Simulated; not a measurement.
**The F-CC-F chair monolayer under a gate**

How does the F-CC-F chair monolayer take up charge from its gate?

Calculated with an electronic-structure code; plane-wave DFT, PBE-D3(BJ), built-in PAW, in the first sound run; inputs show where later runs differ.

### Step 1. The structure

The cell holds 4 atoms: 2 F and 2 C. Cell: a = 2.508 Å, b = 2.508 Å, c = 37.367 Å, α = 90.0°, β = 90.0°, γ = 120.0°. Vacuum lies along c.

### Step 2. Relaxing the slab

The starting cell is a guess, so the in-plane lattice and the atoms are relaxed first, with the slab cut off from its images along the normal.

The input, input.yaml:

```yaml
crystal:
  lattice:
    - [2.508, 0.0, 0.0]
    - [-1.254, 2.1719917127, 0.0]
    - [0.0, 0.0, 37.3666666664]
  atoms:
    - { symbol: F, position: [0.6666666667, 0.3333333333, 0.4576271186] }
    - { symbol: C, position: [0.6666666667, 0.3333333333, 0.493220339] }
    - { symbol: C, position: [0.3333333333, 0.6666666667, 0.506779661] }
    - { symbol: F, position: [0.3333333333, 0.6666666667, 0.5423728814] }
  periodic: [true, true, false]
kpoints:
  mp_grid: { grid: [18, 18, 1] }
hamiltonian:
  xc: pbe
  dispersion: d3bj
scf:
  occupations: { method: fermi_dirac, width: 0.05 }
  convergence: { dr2_threshold: 1.0e-09 }
relax:
  f_tol: 0.004
  max_steps: 90
  cell: {}
output:
  write_potential: true
  write_density: true
  volumetric_format: npy
```

Run with:

```sh
> dft run input.yaml --threads 4 --pin off --max-ram 8192MiB --backend cpu --events-out ev --progress --plain --runs-dir out
```

Numbers of over 12 decimals in the logs are rounded to 6 here.

Output:

```text
Warning: relax.cell: scf.convergence.dr2_threshold = 1e-9 eV is looser than the 2.30732254333e-10 eV advised for a relaxation that steers and ends on the stress (1e-10 eV for each atom of the cell: 4, times the square of relax.cell.stress_2d_tol = 0.05 N/m over 13.2 Å (the atoms' height at the walk's start and 5 Å past either face), 3.797e-2 GPa, over a crystal's default 0.05). What an SCF threshold leaves in a stress goes as its square root, and in the free energy as the threshold itself, and one threshold admits the most on a small cell: [figures from the program's tests cut] Set scf.convergence.dr2_threshold to 2.30732254333e-10 eV or tighter. [rest of the remark cut]
Engine: dft, aarch64-unknown-linux-gnu
Pseudopotentials: kind: paw
Pseudopotential: F, paw, valence charge 7, recommended cutoff 420 eV (normal), F.paw
Pseudopotential: C, paw, valence charge 4, recommended cutoff 420 eV (normal), C.paw
Functional definition: PBE
  parameter kappa = 0.804
  parameter beta = 0.066725
  exchange = pbe_x(kappa = kappa, mu = beta*pi^2/3)
  correlation = pbe_c(beta = beta)
Crystal: 4 atoms, lattice volume = 203.550 Å³
Basis set: ecut = 420 eV, 3983 PW (Γ), exchange–correlation on 36×36×500 points (8 copies of the dense FFT grid, shifted against one another)
Bands: 15, of which v1, the nominal top of the filled ones, is band 11 counted from 1 (10 counted from 0)
Symmetry: 12 space group operations
Space group: P-3m1 (ITA 164), of the structure as read, at distance tolerance 5.9e-5 Å
k-points: 37 of 324
Non-local potential: F, projectors of the file, l = 0: 2, l = 1: 2, l = 2: 1
Non-local potential: C, projectors of the file, l = 0: 2, l = 1: 2, l = 2: 1
PAW form: soft (Blöchl's): semilocal exchange-correlation on the pseudo side does not see the compensation charge
PAW one-centre angular grid: F, 110 points (default); XC on 64 Gauss nodes
PAW one-centre angular grid: C, 110 points (default); XC on 64 Gauss nodes
Initial density: superposition of atomic densities (neutral atoms: chi_scale 0, normalization atom), corrected by the library's trained network
Initial wavefunctions: pseudopotential atomic-orbital guess
Functional: x = pbe(κ = 0.804, μ = 0.219515), c = pbe(β = 0.066725)
SCF iter   1: F=—  HF=-2116.414217 eV  |F-HF|=—  |Δ(HF+E_count)|=         —  Δρ=3.70e-3  dr2=1.25e-2  ethr=1.77e-3  ⟨swp⟩=11.9  Hψ=5182  notcnv=0
preconditioner: auto → Resta (q_TF=auto, 1.883 Å⁻¹)  ε∞=1.4  [insulator: Δε(μ)=3.285 eV  Ē_g=19.249 eV  σ=0.050 eV  W_gap=1.00  n_scr=22 (ndim 8)  ℏωp=12.2 eV  f_vac=0.836  D(μ)=0.00/eV (n_scr^D=0)  ε∞_Penn≈1.4  vacuum switching on, ρ_ref=2.7e-2 e/Å³]
SCF iter   2: F=—  HF=-2116.412866 eV  |F-HF|=—  |Δ(HF+E_count)|=   1.35e-3  Δρ=1.84e-3  dr2=2.83e-3  ethr=5.68e-5  ⟨swp⟩=4.3  Hψ=1755  notcnv=0  defer=3
SCF iter   3: F=—  HF=-2116.413123 eV  |F-HF|=—  |Δ(HF+E_count)|=   2.57e-4  Δρ=7.13e-4  dr2=5.68e-4  ethr=1.29e-5  ⟨swp⟩=3.2  Hψ=1203  notcnv=0
SCF iter   4: F=—  HF=-2116.413631 eV  |F-HF|=—  |Δ(HF+E_count)|=   5.07e-4  Δρ=6.62e-5  dr2=4.38e-6  ethr=2.58e-6  ⟨swp⟩=5.2  Hψ=1537  notcnv=0
SCF iter   5: F=—  HF=-2116.413584 eV  |F-HF|=—  |Δ(HF+E_count)|=   4.67e-5  Δρ=1.87e-5  dr2=4.29e-7  ethr=1.99e-8  ⟨swp⟩=3.7  Hψ=1731  notcnv=0
SCF iter   6: F=—  HF=-2116.413520 eV  |F-HF|=—  |Δ(HF+E_count)|=   6.40e-5  Δρ=4.76e-6  dr2=2.12e-8  ethr=1.95e-9  ⟨swp⟩=2.7  Hψ=1103  notcnv=0
SCF iter   7: F=-2116.413520 eV  HF=-2116.413520 eV  |F-HF|=2.72e-10  |Δ(HF+E_count)|=   6.96e-8  Δρ=3.99e-7  dr2=1.54e-10  ethr=4.55e-12  ⟨swp⟩=10.3  Hψ=5210  notcnv=0
SCF 1 converged in 7 iterations: F = -2116.413520 eV  dr2 = 1.54e-10
  greatest PAW one-centre occupation: 0.935 electrons in one spin orbital (limit 2), on the F atom at site 3 (counted from 0), in its partial waves of l = 0
relax step   1: F+E_penalty+E_count = -2116.41352003 eV  Δ(F+E_penalty+E_count) = +0.000e0 eV  max|allowed force component| = 1.756e0 eV/Å  Δτ_max = 0.0000 Å  P = +11.178 N/m  Ω = 203.550 Å³  fix = [c, alpha, beta]  reactions: c +0.000 N/m  (7 SCF iters, accepted)
Crystal: 4 atoms, lattice volume = 211.927 Å³
Basis set: ecut = 420 eV, 4247 PW (Γ), exchange–correlation on 36×36×500 points (8 copies of the dense FFT grid, shifted against one another)
Initial density: handed on by an earlier stage of this run
Initial wavefunctions: those handed on with the density
iter 1 solved again at ethr=1.66e-4 eV; its pass at ethr=3.10e-3 eV (dr2=3.66e-2 eV) is discarded
SCF iter   1: F=—  HF=-2116.567640 eV  |F-HF|=—  |Δ(HF+E_count)|=         —  Δρ=5.06e-3  dr2=3.70e-2  ethr=1.66e-4  ⟨swp⟩=3.0  Hψ=4681  notcnv=0  defer=3
preconditioner: auto → Resta (q_TF=auto, 1.870 Å⁻¹)  ε∞=1.4  [insulator: Δε(μ)=3.182 eV  Ē_g=18.772 eV  σ=0.050 eV  W_gap=1.00  n_scr=22 (ndim 8)  ℏωp=12.0 eV  f_vac=0.839  D(μ)=0.00/eV (n_scr^D=0)  ε∞_Penn≈1.4  vacuum switching on, ρ_ref=2.6e-2 e/Å³]
SCF iter   2: F=—  HF=-2116.557208 eV  |F-HF|=—  |Δ(HF+E_count)|=   1.04e-2  Δρ=2.16e-3  dr2=3.75e-3  ethr=1.66e-4  ⟨swp⟩=4.2  Hψ=1250  notcnv=0  defer=3
SCF iter   3: F=—  HF=-2116.557196 eV  |F-HF|=—  |Δ(HF+E_count)|=   1.18e-5  Δρ=9.44e-4  dr2=8.38e-4  ethr=1.70e-5  ⟨swp⟩=2.9  Hψ=1347  notcnv=0
SCF iter   4: F=—  HF=-2116.557100 eV  |F-HF|=—  |Δ(HF+E_count)|=   9.62e-5  Δρ=2.90e-4  dr2=6.73e-5  ethr=3.81e-6  ⟨swp⟩=3.2  Hψ=1187  notcnv=0
SCF iter   5: F=—  HF=-2116.557151 eV  |F-HF|=—  |Δ(HF+E_count)|=   5.11e-5  Δρ=6.13e-5  dr2=2.24e-6  ethr=3.06e-7  ⟨swp⟩=3.1  Hψ=1246  notcnv=0
SCF iter   6: F=—  HF=-2116.557086 eV  |F-HF|=—  |Δ(HF+E_count)|=   6.47e-5  Δρ=7.18e-6  dr2=6.65e-8  ethr=1.02e-8  ⟨swp⟩=3.1  Hψ=1239  notcnv=0
SCF iter   7: F=-2116.557086 eV  HF=-2116.557086 eV  |F-HF|=4.05e-11  |Δ(HF+E_count)|=   4.46e-8  Δρ=7.22e-7  dr2=6.96e-10  ethr=4.55e-12  ⟨swp⟩=10.4  Hψ=5287  notcnv=0
SCF 2 converged in 7 iterations: F = -2116.557086 eV  dr2 = 6.96e-10
  greatest PAW one-centre occupation: 0.934 electrons in one spin orbital (limit 2), on the F atom at site 3 (counted from 0), in its partial waves of l = 0
relax step   2: F+E_penalty+E_count = -2116.55708612 eV  Δ(F+E_penalty+E_count) = -1.436e-1 eV  max|allowed force component| = 8.167e-1 eV/Å  Δτ_max = 0.0160 Å  P = +3.895 N/m  Ω = 211.927 Å³  energy of the carried Pulay correction = -1.066e-2 eV  fix = [c, alpha, beta]  reactions: c +0.000 N/m  (7 SCF iters, accepted)
Crystal: 4 atoms, lattice volume = 216.272 Å³
Basis set: ecut = 420 eV, 4343 PW (Γ), exchange–correlation on 36×36×500 points (8 copies of the dense FFT grid, shifted against one another)
iter 1 solved again at ethr=7.81e-5 eV; its pass at ethr=3.10e-3 eV (dr2=1.72e-2 eV) is discarded
[...]
relax step   4: F+E_penalty+E_count = -2116.58190598 eV  Δ(F+E_penalty+E_count) = +6.113e-4 eV  max|allowed force component| = 2.851e-2 eV/Å  Δτ_max = 0.0027 Å  P = -0.142 N/m  Ω = 217.129 Å³  energy of the carried Pulay correction = -1.706e-2 eV  fix = [c, alpha, beta]  reactions: c -0.000 N/m  (7 SCF iters, accepted)
[...]
relax step   5: F+E_penalty+E_count = -2116.58231316 eV  Δ(F+E_penalty+E_count) = -4.072e-4 eV  max|allowed force component| = 2.496e-2 eV/Å  Δτ_max = 0.0012 Å  P = +0.057 N/m  Ω = 216.839 Å³  energy of the carried Pulay correction = -1.671e-2 eV  fix = [c, alpha, beta]  reactions: c +0.000 N/m  (5 SCF iters, accepted)
[...]
relax step   6: F+E_penalty+E_count = -2116.58223427 eV  Δ(F+E_penalty+E_count) = +7.889e-5 eV  max|allowed force component| = 2.920e-4 eV/Å  Δτ_max = 0.0003 Å  P = +0.001 N/m  Ω = 216.915 Å³  energy of the carried Pulay correction = -1.680e-2 eV  fix = [c, alpha, beta]  reactions: c +0.000 N/m  (5 SCF iters, accepted)
[...]
relax step   7: F+E_penalty+E_count = -2116.60893893 eV  Δ(F+E_penalty+E_count) = -2.670e-2 eV  max|allowed force component| = 6.351e-3 eV/Å  Δτ_max = 0.0000 Å  P = +0.959 N/m  Ω = 216.915 Å³  fix = [c, alpha, beta]  reactions: c +0.000 N/m  stress off target by 9.59e-1 N/m on what of the cell is left free  SCF on the basis re-selected at this cell (its energy is not comparable with the rows above)  (6 SCF iters)
[...]
relax step   8: F+E_penalty+E_count = -2116.60846470 eV  Δ(F+E_penalty+E_count) = +4.742e-4 eV  max|allowed force component| = 9.077e-4 eV/Å  Δτ_max = 0.0001 Å  P = +0.108 N/m  Ω = 218.250 Å³  energy of the carried Pulay correction = -1.658e-3 eV  fix = [c, alpha, beta]  reactions: c +0.000 N/m  (6 SCF iters, accepted)
[...]
relax step   9: F+E_penalty+E_count = -2116.60824959 eV  Δ(F+E_penalty+E_count) = +2.151e-4 eV  max|allowed force component| = 9.256e-4 eV/Å  Δτ_max = 0.0001 Å  P = -0.004 N/m  Ω = 218.430 Å³  energy of the carried Pulay correction = -1.889e-3 eV  fix = [c, alpha, beta]  reactions: c -0.000 N/m  (5 SCF iters, accepted)
iter 1 solved again at ethr=1.97e-7 eV; its pass at ethr=3.10e-3 eV (dr2=4.34e-5 eV) is discarded
SCF iter   1: F=—  HF=-2116.609871 eV  |F-HF|=—  |Δ(HF+E_count)|=         —  Δρ=4.46e-5  dr2=5.44e-7  ethr=1.97e-7  ⟨swp⟩=5.4  Hψ=7344  notcnv=0
preconditioner: auto → Resta (q_TF=auto, 1.861 Å⁻¹)  ε∞=1.4  [insulator: Δε(μ)=3.204 eV  Ē_g=18.343 eV  σ=0.050 eV  W_gap=1.00  n_scr=22 (ndim 8)  ℏωp=11.8 eV  f_vac=0.838  D(μ)=0.00/eV (n_scr^D=0)  ε∞_Penn≈1.4  vacuum switching on, ρ_ref=2.4e-2 e/Å³]
SCF iter   2: F=—  HF=-2116.610077 eV  |F-HF|=—  |Δ(HF+E_count)|=   2.06e-4  Δρ=1.98e-5  dr2=1.40e-7  ethr=2.47e-9  ⟨swp⟩=3.1  Hψ=1273  notcnv=0
SCF iter   3: F=—  HF=-2116.610138 eV  |F-HF|=—  |Δ(HF+E_count)|=   6.11e-5  Δρ=8.35e-6  dr2=4.47e-8  ethr=6.35e-10  ⟨swp⟩=3.3  Hψ=1255  notcnv=0
SCF iter   4: F=—  HF=-2116.610153 eV  |F-HF|=—  |Δ(HF+E_count)|=   1.54e-5  Δρ=1.33e-6  dr2=1.09e-9  ethr=2.03e-10  ⟨swp⟩=3.2  Hψ=1211  notcnv=0
iter 5 met the thresholds in force, and the SCF goes on: an eigenvalue changes by 2.70 meV, over its tolerance of 1.00 meV (output.eigenvalues, Limitations)
SCF iter   5: F=-2116.610155 eV  HF=-2116.610155 eV  |F-HF|=3.88e-8  |Δ(HF+E_count)|=   1.41e-6  Δρ=1.53e-7  dr2=1.04e-11  ethr=4.55e-12  ⟨swp⟩=19.2  Hψ=5284  notcnv=0
SCF iter   6: F=-2116.610155 eV  HF=-2116.610155 eV  |F-HF|=4.09e-11  |Δ(HF+E_count)|=   3.89e-8  Δρ=2.60e-8  dr2=3.19e-13  ethr=1.00e-12  ⟨swp⟩=8.2  Hψ=3480  notcnv=0
SCF 10 converged in 6 iterations: F = -2116.610155 eV  dr2 = 3.19e-13
relax step  10: F+E_penalty+E_count = -2116.61015490 eV  Δ(F+E_penalty+E_count) = -1.905e-3 eV  max|allowed force component| = 1.370e-3 eV/Å  Δτ_max = 0.0000 Å  P = +0.023 N/m  Ω = 218.430 Å³  fix = [c, alpha, beta]  reactions: c +0.000 N/m  stress off target by 2.32e-2 N/m on what of the cell is left free  SCF on the basis re-selected at this cell (its energy is not comparable with the rows above)  (6 SCF iters)
basis re-selected at this cell: Δ(F+E_penalty+E_count) = -1.905e-3 eV, ΔP = +0.027 N/m vs the last step (what re-selecting the basis moved, of the pressure what is left beyond the Pulay correction that the steps carried, after the strain that the cell walked since its last selection, with what the two solves' SCF thresholds leave and, on support functions, any second-order correction that the steps lacked; it is no m [...]
WARN: The output density's exchange-correlation potential varies sharply where the density is thin. Do not read a vacuum level from v_tot or v_xc, or from such a field of the output density. On a cell that repeats whose density bears no net charge and no dipole along the vacuum's axis use v_es (v_loc + v_h of the components); under efield.dipole_correction with no amplitude use v_es + v_field, which holds any externa [...]
SCF converged after 6 iterations
an eigenvalue changed by more than its tolerance at an iteration that met the thresholds in force, so the SCF went on 1 time: the last check found none over its tolerance
Free energy (F): -2116.610155 eV
Harris-Foulkes:  -2116.610155 eV  (|F-HF|=4.09e-11)
Internal energy: -2116.610155 eV  (E = F + TS)
E sigma→0 (E₀):  -2116.610155 eV
Fermi energy:    -6.065522 eV
--- Per-component energies (eV) ---
  E_band       = -382.202068
  E_kinetic    = 591.489070
  E_local      = -59562.117269  (includes V_loc(G=0)·N_el)
  E_nonlocal   = 199.519363
  E_hartree    = 29427.539414
  E_xc         = -254.074562
  E_vxc        = -321.672809  (∫ρ·V_xc dr)
  E_paw        = -598.728885  (= ΣΔE_a)
  E_vpaw       = -144.503380  (= ΣTr[D̂ρ^β])
  E_aug_tail   = 0.004120  (compensation charges beyond the density's cutoff)
  E_ewald      = 28080.055075
  E_disp       = -0.296480  (pairwise vdW)
  E_smearing   = -0.000000  (= −TS)
  E_closure    = -0.000000  (closes the sum)
  Σ components = -2116.610155   (vs F -2116.610155, Δ=0.00e0)
--- Forces (eV/Å), atoms counted from 1 ---
  atom   1  F     -0.00000000    -0.00000000    -0.00046274
  atom   2  C      0.00000000     0.00000000    -0.00136971
  atom   3  C      0.00000000    -0.00000000     0.00136971
  atom   4  F      0.00000000     0.00000000     0.00046274
  max |Σ_I F_I| component: 4.63e-18 eV/Å
--- 2D stress c σ (N/m, compression-positive) ---
        0.023159      -0.000000      -0.000000
       -0.000000       0.023159       0.000000
       -0.000000       0.000000       0.000000
  P = ½ c Tr σ = 0.0232 N/m
--- Band table (eV; the first three rows and the last of 37) ---
  k-point 0: bands = [... 7 lower, -10.7984, -10.7984, -7.6941, -7.6941, -4.4907, -0.2932, -0.2912, -0.2912]
  k-point 1: bands = [... 7 lower, -10.8534, -10.8096, -7.9142, -7.7716, -4.3122, -0.2995, -0.1693, -0.0818]
  k-point 2: bands = [... 7 lower, -11.0119, -10.8442, -8.4536, -7.9705, -3.8979, -0.2454 (-0.2453°), 0.0873, 0.2486]
  k-point 36: bands = [... 7 lower, -12.7347, -11.3634, -11.3634, -10.6951, 1.2578, 1.2578, 3.2844, 4.8211]
  ° read free of the cell's end (the report's vacuum.weakly_bound_levels)
--- Relaxed structure (8 steps of the walk, 8 accepted, 2 SCFs on fresh bases) ---
  F+E_penalty+E_count = -2116.61015490 eV   max|allowed force component| = 1.370e-3 eV/Å   (the final SCF, on the basis selected at the relaxed cell)
  cell:  # Å, volume = 218.4303 Å³
    - [2.598059, 0.0, 0]
    - [-1.299029, 2.249985, 0]
    - [0, 0, 37.3666666664]
  atoms:
    - { symbol: F, position: [0.666667, 0.333333, 0.456711] }
    - { symbol: C, position: [0.666667, 0.333333, 0.493414] }
    - { symbol: C, position: [0.333333, 0.666667, 0.506586] }
    - { symbol: F, position: [0.333333, 0.666667, 0.543289] }
```

The job ended after 19 s (4 threads of Arm Neoverse V1, shared host; peak memory 0.55 GiB).

Relaxation path:

```csv
step,energy less that of the first step (eV),largest force component (eV/Å),volume (Å³)
1,0.0000,1.7563,203.55
2,-0.1436,0.8167,211.93
3,-0.1690,0.1275,216.27
4,-0.1684,0.0285,217.13
5,-0.1688,0.0250,216.84
6,-0.1687,0.0003,216.91
7*,-0.1954,0.0064,216.91
8,-0.1949,0.0009,218.25
9,-0.1947,0.0009,218.43
10*,-0.1966,0.0014,218.43
```

Relaxation steps marked * repeat the geometry before them on a plane-wave basis chosen anew for their cell, so energy and pressure can jump there.

The run keeps the 12 symmetry operations that it works with, so distortions that break them were not tested.

```csv
cell as run,before,after,change
a (Å),2.508,2.598,+3.6 %
b (Å),2.508,2.598,+3.6 %
```

The atoms that moved most (Å, along periodic axes as changes of fractional coordinates times the final cell, across vacuum about the mean position):

```csv
atom,dx,dy,dz,length
F4,0.000,0.000,0.034,0.034
F1,0.000,0.000,-0.034,0.034
C3,0.000,0.000,-0.007,0.007
C2,0.000,0.000,0.007,0.007
```

Final coordinates:

```xyz
4
Lattice="2.5981 0.0000 0.0000 -1.2990 2.2500 0.0000 0.0000 0.0000 37.3667" Properties=species:S:1:pos:R:3
F     1.2990    0.7500   17.0658
C     1.2990    0.7500   18.4372
C     0.0000    1.5000   18.9294
F     0.0000    1.5000   20.3009
```

Numbers from this step:

```yaml
gap_on_the_k_mesh: 3.203 eV
```

The lattice constant a goes from 2.508 to 2.598 Å.

(Continued in part 2 of 3.)

[Logs are printed without paths, hosts, clocks, repeated set-up lines and the standing remarks that a program may print on its own settings, such as how far it seeks lower states.]

[Hosts, paths, dates, database ids (printed as entryN), source tags and the programs' standing remarks are cut or masked in the printed files.]

[Maps of the electrostatic potential energy from the program leave out the sawtooth potential of an applied field or a dipole correction, so their vacuum need not be flat; planar profiles and work functions include it.]
